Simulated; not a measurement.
# Metal on semiconductor: SiC/MoS2/Zr, part 2 of 5

Is SiC/MoS2/Zr a contact for electrons or for holes? The semiconductor is SiC zinc blende(111), undoped, with its far face capped by hydrogen, and the metal is Zr hcp(0001), with MoS2 3R layers between them (two layers in the relaxed core). After relaxation the nearest pair at the metal is Zr–S at 2.61 Å, along the normal. The common net has a side of 3.097 Å, which strains the semiconductor by +0.0 %, the layer between by -2.3 % and the metal by -4.1 %, against typed lattice constants near PBE's. The first steps treat the bulk crystals alone.

PBE+D3(BJ) DFT, plane waves, PAW files (the session's first sound run).

So far: The structure; The strained electrode, 6 atoms, electrode SiC zinc blende(111).

## (3) Layer spacing of the electrode, 2 atoms, electrode Zr hcp(0001)

System of this step: Zr. It takes space group P6_3/mmc (No. 194, hexagonal). Conventional cell: a = 3.097 Å, b = 3.097 Å, c = 5.319 Å, α = 90.00°, β = 90.00°, γ = 120.00°. Nearest to Zr lie 12 Zr at 3.10 to 3.20 Å.

The electrode is held to the junction's net and relaxed along the normal; its spacing is used for the ideal lead layers.

File input.yaml:

```yaml
crystal:
  lattice:
    - [3.097, 0.0, 0.0]
    - [-1.5485, 2.6820806755, 0.0]
    - [0.0, 0.0, 5.3190176471]
  atoms:
    - { symbol: Zr, position: [0.0, 0.0, 0.0] }
    - { symbol: Zr, position: [0.3333333333, 0.6666666667, 0.5] }
kpoints:
  mp_grid: { grid: [12, 12, 6] }
scf:
  occupations: { method: fermi_dirac, width: 0.1 }
  max_iter: 150
hamiltonian:
  xc: pbe
  dispersion: d3bj
relax:
  f_tol: 0.01
  max_steps: 40
  cell: { fix: [a, b, angles] }
```

Run with:

```console
$ dft run input.yaml --threads 4 --pin off --max-ram 12288MiB --backend cpu --events-out ev --progress --plain --runs-dir out
```

Numbers of over 12 decimals in the logs are rounded to 6 here.

Log:

```text
[...]
Crystal: 2 atoms, lattice volume = 44.182 Å³
Basis set: ecut = 420 eV, 881 PW (Γ), exchange–correlation on 48×48×72 points (8 copies of the dense FFT grid, shifted against one another)
Bands: 16, of which v1, the nominal top of the filled ones, is band 12 counted from 1 (11 counted from 0)
Symmetry: 24 space group operations
[...]
k-points: 76 of 864
[...]
SCF iter   1: F=—  HF=-8368.742396 eV  |F-HF|=—  |Δ(HF+E_count)|=         —  Δρ=2.59e-3  dr2=1.09e-3  ethr=1.77e-3  ⟨swp⟩=4.8  Hψ=5168  notcnv=0
[...]
SCF iter   6: F=-8368.742153 eV  HF=-8368.742153 eV  |F-HF|=1.67e-9  |Δ(HF+E_count)|=   1.66e-9  Δρ=3.84e-6  dr2=3.69e-9  ethr=2.45e-10  ⟨swp⟩=2.0  Hψ=4044  notcnv=0
SCF 1 converged in 6 iterations: F = -8368.742153 eV  dr2 = 3.69e-9
[...]
relax step   1: F+E_penalty+E_count = -8368.74215293 eV  Δ(F+E_penalty+E_count) = +0.000e0 eV  max|allowed force component| = 4.626e-17 eV/Å  Δτ_max = 0.0000 Å  P = +1.199 GPa  Ω = 44.182 Å³  fix = [a, b, alpha, beta, gamma]  reactions: a +2.842, b +2.842 GPa  (6 SCF iters, dr2 threshold 1.00e-7 eV, accepted)
Crystal: 2 atoms, lattice volume = 43.301 Å³
Basis set: ecut = 420 eV, 869 PW (Γ), exchange–correlation on 48×48×72 points (8 copies of the dense FFT grid, shifted against one another)
[...]
SCF iter   5: F=-8368.745303 eV  HF=-8368.745303 eV  |F-HF|=8.84e-10  |Δ(HF+E_count)|=   2.02e-8  Δρ=2.53e-6  dr2=1.48e-9  ethr=1.98e-10  ⟨swp⟩=2.0  Hψ=3716  notcnv=0
SCF 2 converged in 5 iterations: F = -8368.745303 eV  dr2 = 1.48e-9
relax step   2: F+E_penalty+E_count = -8368.74530276 eV  Δ(F+E_penalty+E_count) = -3.150e-3 eV  max|allowed force component| = 3.932e-17 eV/Å  Δτ_max = 0.0000 Å  P = +3.430 GPa  Ω = 43.301 Å³  energy of the carried Pulay correction = +1.100e-4 eV  fix = [a, b, alpha, beta, gamma]  reactions: a +4.611, b +4.611 GPa  (5 SCF iters, dr2 threshold 2.00e-7 eV, accepted)
Crystal: 2 atoms, lattice volume = 43.599 Å³
[...]
SCF iter   4: F=-8368.746195 eV  HF=-8368.746195 eV  |F-HF|=4.50e-9  |Δ(HF+E_count)|=   4.69e-8  Δρ=6.56e-6  dr2=7.48e-9  ethr=8.33e-10  ⟨swp⟩=4.0  Hψ=3846  notcnv=0
SCF 3 converged in 4 iterations: F = -8368.746195 eV  dr2 = 7.48e-9
relax step   3: F+E_penalty+E_count = -8368.74619538 eV  Δ(F+E_penalty+E_count) = -8.926e-4 eV  max|allowed force component| = 6.939e-17 eV/Å  Δτ_max = 0.0000 Å  P = +2.648 GPa  Ω = 43.599 Å³  energy of the carried Pulay correction = +7.251e-5 eV  fix = [a, b, alpha, beta, gamma]  reactions: a +4.002, b +4.002 GPa  (4 SCF iters, dr2 threshold 2.00e-7 eV, accepted)
[...]
relax step   4: F+E_penalty+E_count = -8368.74620019 eV  Δ(F+E_penalty+E_count) = -4.806e-6 eV  max|allowed force component| = 5.320e-17 eV/Å  Δτ_max = 0.0000 Å  P = +2.688 GPa  Ω = 43.584 Å³  energy of the carried Pulay correction = +7.444e-5 eV  fix = [a, b, alpha, beta, gamma]  reactions: a +4.033, b +4.033 GPa  (3 SCF iters, dr2 threshold 8.44e-9 eV, accepted)
[...]
SCF iter   4: F=-8368.746131 eV  HF=-8368.746131 eV  |F-HF|=0.00e0  |Δ(HF+E_count)|=  2.91e-11  Δρ=5.13e-8  dr2=7.45e-13  ethr=1.00e-12  ⟨swp⟩=5.0  Hψ=4852  notcnv=0
SCF 5 converged in 4 iterations: F = -8368.746131 eV  dr2 = 7.45e-13
relax step   5: F+E_penalty+E_count = -8368.74613099 eV  Δ(F+E_penalty+E_count) = +6.919e-5 eV  max|allowed force component| = 5.320e-17 eV/Å  Δτ_max = 0.0000 Å  P = +2.687 GPa  Ω = 43.584 Å³  fix = [a, b, alpha, beta, gamma]  reactions: a +4.032, b +4.032 GPa  stress off target by 3.61e-3 GPa on what of the cell is left free  SCF on the basis re-selected at this cell (its energy is not comparable with the rows above)  (4 SCF iters)
[...]
SCF converged after 4 iterations
Free energy (F): -8368.746131 eV
[...]
Internal energy: -8368.669306 eV  (E = F + TS)
E sigma→0 (E₀):  -8368.707718 eV
Entropy (-TS):   -0.076825 eV (-38.413 meV/atom)
Fermi energy:    15.053443 eV
[...]
--- Stress (GPa, compression-positive) ---
        4.032468       0.000000      -0.000000
        0.000000       4.032468       0.000000
       -0.000000       0.000000      -0.003608
  P = ⅓ Tr σ = 2.6871 GPa (26.871 kbar)
--- Relaxed structure (4 steps of the walk, 4 accepted, 1 SCFs on fresh bases) ---
[...]
cell:  # Å, volume = 43.5836 Å³
    - [3.097000, 0, 0]
    - [-1.548500, 2.682081, 0]
    - [0, 0, 5.246983]
  atoms:
    - { symbol: Zr, position: [9.251858539620035e-18, -5.08852219630634e-17, 0] }
    - { symbol: Zr, position: [0.333333, 0.666667, 0.5] }
```

Wall time 2.4 s (4 threads of Intel Xeon Platinum 8559C (Emerald Rapids), shared host); peak memory 0.41 GiB; 8.1 s of CPU time.

Step by step:

| step | energy less that of the first step (eV) | largest force component (eV/Å) | pressure (GPa) | volume (Å³) |
| --- | --- | --- | --- | --- |
| 1 | 0.0000 | 0.0000 | 1.20 | 44.18 |
| 2 | -0.0032 | 0.0000 | 3.43 | 43.30 |
| 3 | -0.0040 | 0.0000 | 2.65 | 43.60 |
| 4 | -0.0040 | 0.0000 | 2.69 | 43.58 |
| 5* | -0.0040 | 0.0000 | 2.69 | 43.58 |

Relaxation steps marked * repeat the geometry before them on a plane-wave basis chosen anew for their cell, so energy and pressure can jump there.

Forces are held to the 24 operations that the run works with; a distortion that breaks them can't arise in this run.

| conventional cell, symmetrised | before | after | change |
| --- | --- | --- | --- |
| a (Å) | 3.097 | 3.097 | -0.0 % |
| b (Å) | 3.097 | 3.097 | -0.0 % |
| c (Å) | 5.319 | 5.247 | -1.4 % |
| volume (Å³/atom) | 22.09 | 21.79 | -1.4 % |

Final coordinates:

```xyz
2
Lattice="3.0970 0.0000 0.0000 -1.5485 2.6821 0.0000 0.0000 0.0000 5.2470" Properties=species:S:1:pos:R:3 pbc="T T T"
Zr    0.0000    0.0000    0.0000
Zr    0.0000    1.7881    2.6235
```

Numbers from this step:

```
free energy  : -8368.7461 eV
Fermi energy : 15.05 eV
pressure     : 2.687 GPa
```

## (4) Relaxation

System of this step: SiC/MoS2/Zr. The cell holds 18 atoms: 3 C, 3 Si, 4 S, 2 Mo, 5 Zr and 1 H. Its edges and angles: a = 3.097 Å, b = 3.097 Å, c = 47.381 Å, α = 90.0°, β = 90.0°, γ = 120.0°. Vacuum lies along c.

The bonds at the contact set its dipole, and with it the barrier heights, so the interface is relaxed first in a short slab. The dipole correction removes the field between the unlike outer faces.

File input.yaml:

```yaml
crystal:
  lattice:
    - [3.097, 0.0, 0.0]
    - [-1.5485, 2.6820806755, 0.0]
    - [0.0, 0.0, 47.3813197523]
  atoms:
    - { symbol: C, position: [0.0, 0.0, 0.168842912] }
    - { symbol: Si, position: [0.33333333, 0.66666667, 0.1821860775] }
    - { symbol: C, position: [0.33333333, 0.66666667, 0.222215574] }
    - { symbol: Si, position: [0.66666667, 0.33333333, 0.2355587395] }
    - { symbol: C, position: [0.66666667, 0.33333333, 0.2755882361] }
    - { symbol: Si, position: [0.0, 0.0, 0.2889314016] }
    - { symbol: S, position: [0.0, 0.0, 0.3501369572] }
    - { symbol: Mo, position: [0.66666667, 0.33333333, 0.383061325] }
    - { symbol: S, position: [0.0, 0.0, 0.4159856928] }
    - { symbol: S, position: [0.66666667, 0.33333333, 0.4795831897] }
    - { symbol: Mo, position: [0.33333333, 0.66666667, 0.5125075575] }
    - { symbol: S, position: [0.66666667, 0.33333333, 0.5454319254] }
    - { symbol: Zr, position: [0.66666667, 0.33333333, 0.6066374809] }
    - { symbol: Zr, position: [0.33333333, 0.66666667, 0.6627673827] }
    - { symbol: Zr, position: [0.66666667, 0.33333333, 0.7188972845] }
    - { symbol: Zr, position: [0.33333333, 0.66666667, 0.7750271863] }
    - { symbol: Zr, position: [0.66666667, 0.33333333, 0.831157088] }
    - { symbol: H, position: [0.0, 0.0, 0.1456270116] }
kpoints:
  mp_grid: { grid: [8, 8, 1] }
scf:
  occupations: { method: fermi_dirac, width: 0.1 }
  max_iter: 150
hamiltonian:
  xc: pbe
  dispersion: d3bj
efield:
  axis: 3
  dipole_correction: true
relax:
  f_tol: 0.04
  max_steps: 60
output:
  forces: true
```

Log:

```text
[...]
Crystal: 18 atoms, lattice volume = 393.568 Å³
Basis set: ecut = 420 eV, 7659 PW (Γ), exchange–correlation on 48×48×640 points (8 copies of the dense FFT grid, shifted against one another)
Bands: 87, of which v1, the nominal top of the filled ones, is band 69 counted from 1 (68 counted from 0)
Symmetry: 6 space group operations
[...]
k-points: 10 of 64 (time reversal used)
[...]
SCF iter   1: F=—  HF=-37126.378596 eV  |F-HF|=—  |Δ(HF+E_count)|=         —  Δρ=8.61e-3  dr2=2.50e1  ethr=1.77e-3  p=-0.115 e·Å  D=-5.27e-2 V/Å  ΔV_dip=2.50 eV  dr2_dipole=6.35e0  V_vac-E_F(+/−)=4.39/1.90 eV  ⟨swp⟩=8.6  Hψ=4216  notcnv=0
efield: sawtooth ramp at fractional position 0.9384 (placed from the atoms, in the widest stretch of the axis that holds none; the zero of the levels goes with the place), width 0.1000; the density the first Hamiltonian is built on has a dipole p = -0.115 e·Å; the dipole correction subtracts the counter field D = -5.27e-2 V/Å, which shifts the + side's vacuum level by +2.50 eV against the − side's; the planar-averaged density in the ramp window peaks in size at 3.5e-4 e/Å³
[...]
SCF iter   2: F=—  HF=-37126.129685 eV  |F-HF|=—  |Δ(HF+E_count)|=   2.49e-1  Δρ=4.48e-3  dr2=1.24e0  ethr=1.77e-3  p=-0.060 e·Å  D=-2.77e-2 V/Å  ΔV_dip=1.31 eV  dr2_dipole=4.97e-1  V_vac-E_F(+/−)=4.31/3.00 eV  ⟨swp⟩=2.8  Hψ=1383  notcnv=0
[...]
SCF iter   9: F=-37126.062232 eV  HF=-37126.062267 eV  |F-HF|=3.48e-5  |Δ(HF+E_count)|=   1.33e-6  Δρ=3.15e-5  dr2=3.60e-5  ethr=2.92e-8  p=-0.067 e·Å  D=-3.08e-2 V/Å  ΔV_dip=1.46 eV  dr2_dipole=2.02e-6  V_vac-E_F(+/−)=4.24/2.78 eV  ⟨swp⟩=3.4  Hψ=3184  notcnv=0
WARN: efield: at this solve's end the planar-averaged density reaches 1.90e-4 e/Å³ inside the ramp window [0.9173, 0.0595] (bound 1e-5 e/Å³); the window's nearer edge stands 4.08 Å from this solve's nearest atom along the axis. Its work functions, free energy, forces, stress, dipole, levels and responses can be off, and this figure does not tell by how much. The cell may have no vacuum along `efield.axis`. A short vacuum, a low `basis.ecutwfc` or `basis.ecutrho_ratio` and negative occupations (`scf.occupations.method`) can put density there. See the manual's quickstart, § The vacuum guard
SCF 1 converged in 9 iterations: F = -37126.062232 eV  dr2 = 3.60e-5
[...]
relax step   1: F+E_penalty+E_count = -37126.06223221 eV  Δ(F+E_penalty+E_count) = +0.000e0 eV  max|allowed force component| = 1.419e0 eV/Å  Δτ_max = 0.0000 Å  (9 SCF iters, dr2 threshold 4.00e-5 eV, accepted)
[...]
SCF iter   1: F=—  HF=-37126.716807 eV  |F-HF|=—  |Δ(HF+E_count)|=         —  Δρ=1.50e-2  dr2=1.35e1  ethr=3.10e-3  p=-0.067 e·Å  D=-3.08e-2 V/Å  ΔV_dip=1.46 eV  dr2_dipole=5.51e0  V_vac-E_F(+/−)=4.21/2.75 eV  ⟨swp⟩=5.3  Hψ=2501  notcnv=0
efield: sawtooth ramp at fractional position 0.9384 (handed on by an earlier solve), width 0.1000; the density the first Hamiltonian is built on has a dipole p = -0.067 e·Å; the dipole correction subtracts the counter field D = -3.08e-2 V/Å, which shifts the + side's vacuum level by +1.46 eV against the − side's; the planar-averaged density in the ramp window peaks in size at 8.4e-5 e/Å³
[...]
SCF iter   2: F=—  HF=-37126.556019 eV  |F-HF|=—  |Δ(HF+E_count)|=   1.61e-1  Δρ=7.43e-3  dr2=9.68e-1  ethr=3.10e-3  p=-0.130 e·Å  D=-5.97e-2 V/Å  ΔV_dip=2.83 eV  dr2_dipole=7.28e-3  V_vac-E_F(+/−)=4.02/1.20 eV  ⟨swp⟩=3.1  Hψ=1561  notcnv=0
[...]
SCF iter   9: F=-37126.404880 eV  HF=-37126.404886 eV  |F-HF|=5.96e-6  |Δ(HF+E_count)|=   3.31e-7  Δρ=1.90e-5  dr2=7.29e-6  ethr=7.30e-8  p=-0.086 e·Å  D=-3.96e-2 V/Å  ΔV_dip=1.88 eV  dr2_dipole=6.71e-7  V_vac-E_F(+/−)=4.27/2.40 eV  ⟨swp⟩=3.1  Hψ=2892  notcnv=0
[...]
SCF 2 converged in 9 iterations: F = -37126.404880 eV  dr2 = 7.29e-6
relax step   2: F+E_penalty+E_count = -37126.40488042 eV  Δ(F+E_penalty+E_count) = -3.426e-1 eV  max|allowed force component| = 5.006e-1 eV/Å  Δτ_max = 0.1978 Å  (9 SCF iters, dr2 threshold 1.00e-4 eV, accepted)
SCF iter   1: F=—  HF=-37126.755747 eV  |F-HF|=—  |Δ(HF+E_count)|=         —  Δρ=1.33e-2  dr2=8.40e0  ethr=3.10e-3  p=-0.086 e·Å  D=-3.96e-2 V/Å  ΔV_dip=1.88 eV  dr2_dipole=3.69e0  V_vac-E_F(+/−)=4.23/2.36 eV  ⟨swp⟩=5.0  Hψ=2563  notcnv=0
[...]
SCF iter   9: F=-37126.586547 eV  HF=-37126.586551 eV  |F-HF|=4.12e-6  |Δ(HF+E_count)|=   7.77e-7  Δρ=1.25e-5  dr2=4.23e-6  ethr=1.14e-8  p=-0.099 e·Å  D=-4.54e-2 V/Å  ΔV_dip=2.15 eV  dr2_dipole=2.77e-7  V_vac-E_F(+/−)=4.27/2.12 eV  ⟨swp⟩=4.9  Hψ=2636  notcnv=0
[...]
SCF 3 converged in 9 iterations: F = -37126.586547 eV  dr2 = 4.23e-6
relax step   3: F+E_penalty+E_count = -37126.58654686 eV  Δ(F+E_penalty+E_count) = -1.817e-1 eV  max|allowed force component| = 5.674e-1 eV/Å  Δτ_max = 0.1949 Å  (9 SCF iters, dr2 threshold 1.57e-5 eV, accepted)
[...]
relax step   4: F+E_penalty+E_count = -37126.50662202 eV  Δ(F+E_penalty+E_count) = +7.992e-2 eV  max|allowed force component| = 1.914e0 eV/Å  Δτ_max = 0.1949 Å  (8 SCF iters, dr2 threshold 4.01e-5 eV, rejected (line search))
[...]
relax step   5: F+E_penalty+E_count = -37126.64589091 eV  Δ(F+E_penalty+E_count) = -5.934e-2 eV  max|allowed force component| = 2.550e-1 eV/Å  Δτ_max = 0.0939 Å  (11 SCF iters, accepted)
[...]
relax step   6: F+E_penalty+E_count = -37126.66899833 eV  Δ(F+E_penalty+E_count) = -2.311e-2 eV  max|allowed force component| = 9.415e-2 eV/Å  Δτ_max = 0.1000 Å  (8 SCF iters, dr2 threshold 1.31e-5 eV, accepted)
[...]
relax step   7: F+E_penalty+E_count = -37126.68986033 eV  Δ(F+E_penalty+E_count) = -2.086e-2 eV  max|allowed force component| = 5.169e-2 eV/Å  Δτ_max = 0.1463 Å  (11 SCF iters, accepted)
[...]
relax step   8: F+E_penalty+E_count = -37126.69241383 eV  Δ(F+E_penalty+E_count) = -2.554e-3 eV  max|allowed force component| = 6.525e-2 eV/Å  Δτ_max = 0.1552 Å  (11 SCF iters, accepted)
[...]
SCF iter  10: F=-37126.693873 eV  HF=-37126.693873 eV  |F-HF|=9.90e-9  |Δ(HF+E_count)|=   8.15e-9  Δρ=1.39e-6  dr2=2.17e-8  ethr=7.30e-11  p=-0.103 e·Å  D=-4.73e-2 V/Å  ΔV_dip=2.24 eV  dr2_dipole=4.99e-9  V_vac-E_F(+/−)=4.28/2.04 eV  ⟨swp⟩=5.1  Hψ=2894  notcnv=0
[...]
SCF 9 converged in 10 iterations: F = -37126.693873 eV  dr2 = 2.17e-8
relax step   9: F+E_penalty+E_count = -37126.69387264 eV  Δ(F+E_penalty+E_count) = -1.459e-3 eV  max|allowed force component| = 2.060e-2 eV/Å  Δτ_max = 0.0544 Å  (10 SCF iters, accepted)
SCF converged after 10 iterations
Free energy (F): -37126.693873 eV
[...]
Internal energy: -37126.391313 eV  (E = F + TS)
E sigma→0 (E₀):  -37126.542593 eV
Entropy (-TS):   -0.302560 eV (-16.809 meV/atom)
Fermi energy:    8.403344 eV
Dipole field:    D = -0.047352 V/Å  (p = -0.102991 e·Å, saw-weighted, corrected)
Work function:   Φ+ = 4.2775 eV   Φ− = 2.0347 eV
Levels:          The Fermi level and band energies are counted from a zero that moves with the ramp; work functions are not
Vacuum region:   at the solve's end the planar-averaged density reaches 4.07e-5 e/Å³ inside the ramp window [0.9173, 0.0595] (bound 1e-5 e/Å³)
[...]
--- Forces (eV/Å), atoms counted from 1 ---
  atom   1  C      0.00000000     0.00000000    -0.00030054
  atom   2  Si     0.00000000    -0.00000000    -0.00111113
  atom   3  C     -0.00000000     0.00000000     0.00442273
  atom   4  Si     0.00000000    -0.00000000    -0.01371899
  atom   5  C     -0.00000000     0.00000000     0.02059750
  atom   6  Si     0.00000000    -0.00000000    -0.01646854
  atom   7  S     -0.00000000     0.00000000     0.01218442
  atom   8  Mo    -0.00000000     0.00000000     0.00385552
  atom   9  S      0.00000000     0.00000000    -0.00738097
  atom  10  S      0.00000000     0.00000000     0.01364868
  atom  11  Mo    -0.00000000     0.00000000    -0.00493721
  atom  12  S     -0.00000000     0.00000000    -0.01308378
  atom  13  Zr    -0.00000000    -0.00000000    -0.00355223
  atom  14  Zr     0.00000000     0.00000000     0.00282576
  atom  15  Zr     0.00000000    -0.00000000     0.00445338
  atom  16  Zr     0.00000000     0.00000000     0.00281944
  atom  17  Zr     0.00000000    -0.00000000    -0.00406147
  atom  18  H      0.00000000    -0.00000000    -0.00015671
  max |Σ_I F_I| component: 3.58e-5 eV/Å
--- Relaxed structure (9 steps of the walk, 8 accepted, 0 SCFs on fresh bases) ---
  F+E_penalty+E_count = -37126.69387264 eV   max|allowed force component| = 2.060e-2 eV/Å
  atoms:
    - { symbol: C, position: [-4.0811714235467e-17, 2.6727591325909513e-17, 0.180885] }
    - { symbol: Si, position: [0.333333, 0.666667, 0.193343] }
    - { symbol: C, position: [0.333333, 0.666667, 0.233229] }
    - { symbol: Si, position: [0.666667, 0.333333, 0.246004] }
    - { symbol: C, position: [0.666667, 0.333333, 0.286308] }
    - { symbol: Si, position: [-4.226868318265447e-17, 2.6727591325909513e-17, 0.298401] }
    - { symbol: S, position: [-5.035758872119003e-17, 2.672759132590948e-17, 0.345319] }
    - { symbol: Mo, position: [0.666667, 0.333333, 0.380275] }
    - { symbol: S, position: [-4.882438062909115e-17, 2.6727591325909488e-17, 0.413876] }
    - { symbol: S, position: [0.666667, 0.333333, 0.474765] }
    - { symbol: Mo, position: [0.333333, 0.666667, 0.508211] }
    - { symbol: S, position: [0.666667, 0.333333, 0.542398] }
    - { symbol: Zr, position: [0.666667, 0.333333, 0.597463] }
    - { symbol: Zr, position: [0.333333, 0.666667, 0.652355] }
    - { symbol: Zr, position: [0.666667, 0.333333, 0.708269] }
    - { symbol: Zr, position: [0.333333, 0.666667, 0.764246] }
    - { symbol: Zr, position: [0.666667, 0.333333, 0.817241] }
    - { symbol: H, position: [-4.0876301901678584e-17, 2.6727591325909522e-17, 0.157555] }
```

It took 51 s on 4 threads; peak memory 1.2 GiB; 3.2 min of CPU time.

This run has no spin polarisation although its electron count is odd.

Relaxation path:

| step | energy less that of the first step (eV) | largest force component (eV/Å) |
| --- | --- | --- |
| 1 | 0.0000 | 1.4186 |
| 2 | -0.3426 | 0.5006 |
| 3 | -0.5243 | 0.5674 |
| 4 | -0.4444 | 1.9137 |
| 5 | -0.5837 | 0.2550 |
| 6 | -0.6068 | 0.0942 |
| 7 | -0.6276 | 0.0517 |
| 8 | -0.6302 | 0.0653 |
| 9 | -0.6316 | 0.0206 |

Relaxation step 4 was tried and not accepted.

The run keeps the 6 symmetry operations that it works with, so distortions that break them were not tested.

The atoms that moved most (Å):

| atom | dx | dy | dz | length |
| --- | --- | --- | --- | --- |
| Zr17 | 0.000 | 0.000 | -0.659 | 0.659 |
| C1 | 0.000 | 0.000 | 0.571 | 0.571 |
| H18 | 0.000 | 0.000 | 0.565 | 0.565 |
| Si2 | 0.000 | 0.000 | 0.529 | 0.529 |
| C3 | 0.000 | 0.000 | 0.522 | 0.522 |
| Zr16 | 0.000 | 0.000 | -0.511 | 0.511 |
| C5 | 0.000 | 0.000 | 0.508 | 0.508 |
| Zr15 | 0.000 | 0.000 | -0.504 | 0.504 |

The relaxed structure:

```cif
data_structure
_symmetry_space_group_name_H-M 'P 1'
_symmetry_Int_Tables_number 1
_cell_length_a 3.0970
_cell_length_b 3.0970
_cell_length_c 47.3813
_cell_angle_alpha 90.000
_cell_angle_beta 90.000
_cell_angle_gamma 120.000
_cell_volume 393.57
loop_
_atom_site_label
_atom_site_type_symbol
_atom_site_fract_x
_atom_site_fract_y
_atom_site_fract_z
_atom_site_occupancy
C1 C 0.00000 0.00000 0.18089 1
Si2 Si 0.33333 0.66667 0.19334 1
C3 C 0.33333 0.66667 0.23323 1
Si4 Si 0.66667 0.33333 0.24600 1
C5 C 0.66667 0.33333 0.28631 1
Si6 Si 0.00000 0.00000 0.29840 1
S7 S 0.00000 0.00000 0.34532 1
Mo8 Mo 0.66667 0.33333 0.38027 1
S9 S 0.00000 0.00000 0.41388 1
S10 S 0.66667 0.33333 0.47477 1
Mo11 Mo 0.33333 0.66667 0.50821 1
S12 S 0.66667 0.33333 0.54240 1
Zr13 Zr 0.66667 0.33333 0.59746 1
Zr14 Zr 0.33333 0.66667 0.65235 1
Zr15 Zr 0.66667 0.33333 0.70827 1
Zr16 Zr 0.33333 0.66667 0.76425 1
Zr17 Zr 0.66667 0.33333 0.81724 1
H18 H 0.00000 0.00000 0.15756 1
```

Numbers from this step:

| Item | Value |
| --- | --- |
| free energy | -37126.6939 eV |
| Fermi energy | 8.403 eV |

The largest force component on a free atom ends at 0.021 eV/Å. At one or more of this run's solves the program warned of density in the dipole ramp over its bound, where dipole, forces and levels can be off.

(Continued in part 3 of 5.)

[Logs are printed without paths, hosts, clocks, repeated set-up lines and the standing remarks that a program may print on its own settings, such as how far it seeks lower states.]

[Hosts, paths, dates, database ids (printed as entryN), source tags and the programs' standing remarks are cut or masked in the printed files.]
